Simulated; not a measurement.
# Ti2NO2 MXene monolayer: dipole of the cell against applied field, fitted and tested on a withheld row

System: Ti2NO2 MXene monolayer, 2 O, 2 Ti and 1 N in the cell. Cell as run: a = 2.982, b = 2.982, c = 22.405 Å, angles 90.0, 90.0, 120.0°, 5 atoms. From the study “Ti2NO2 MXene monolayer in a perpendicular field”.

Method: plane-wave DFT, PBE-D4, built-in PAW; response to a field along the normal, atoms held. The program's warnings: xc potential rough in thin density. There is no gap over 0.03 eV, with or without the field. The first relaxation ran with spin and lost its moment, and the later runs have none; other magnetic states were not tried.

Computed values, one withheld:

| applied field (V/Å) | dipole of the cell (e·Å) |
| --- | --- |
| -0.05 | -0.01160 |
| 0 | 0.00000 |
| 0.05 | 0.01160 |
| 0.1 | 0.02320 |
| 0.2 | ? |
| 0.3 | 0.06963 |

**Question.** What dipole of the cell should the row at applied field = 0.2 V/Å hold? Fit a suitable law to the other rows.

**Law.** In a weak field the induced dipole is proportional to the field, so the points should lie on a straight line whose intercept is the permanent dipole. In symbols, p = c0 + c1 F, with dipole of the cell in e·Å.

**Fit.** Least squares on 5 rows: the means are 0.08 for F and 0.018566 for the value; the sums about the means are Sxx = 0.073 and Sxy = 0.0169426. So c1 = Sxy/Sxx = 0.23209 and c0 = 0.018566 − c1 × 0.08 = -1.2329e-6.

| applied field (V/Å) | computed | fit | computed − fit |
| --- | --- | --- | --- |
| -0.05 | -0.01160 | -0.011606 | 0.000006 |
| 0 | 0.00000 | -0.000001 | 0.000001 |
| 0.05 | 0.01160 | 0.011603 | -0.000003 |
| 0.1 | 0.02320 | 0.023208 | -0.000008 |
| 0.3 | 0.06963 | 0.069626 | 0.000004 |

The slope, 0.232 e Å²/V, is the response of the cell; times 14.40 eV Å it is a polarisability volume α of 3.34 Å³. Over the cell's area of 7.7 Å², 4πα/A = 5.45 Å, which in a slab model is d (1 − 1/ε).

**Prediction.** At applied field = 0.2 V/Å the law predicts 0.046417 e·Å. The computed value is 0.04642 e·Å, within one unit of its last digit of the prediction. The row lies between fitted rows, so this is an interpolation. The miss is of the size of the rounding of the printed values.

Measured cost of this study's runs, whether or not they are used above (PBE-D4, Ti2NO2, 5 atoms, k-mesh 18×18×1, cutoff 420 eV), all on 4 threads of Intel Xeon Platinum 8488C (Sapphire Rapids), shared host:

| run | runs | wall time |
| --- | --- | --- |
| SCF, bands and DOS | 2 | 14 to 15 s each |
| SCF and bands | 4 | 6.4 to 6.7 s each |

[Hosts, paths, dates, database ids (printed as entryN), source tags and the programs' standing remarks are cut or masked in the printed files.]

[Maps of the electrostatic potential energy from the program leave out the sawtooth potential of an applied field or a dipole correction, so their vacuum need not be flat; planar profiles and work functions include it.]
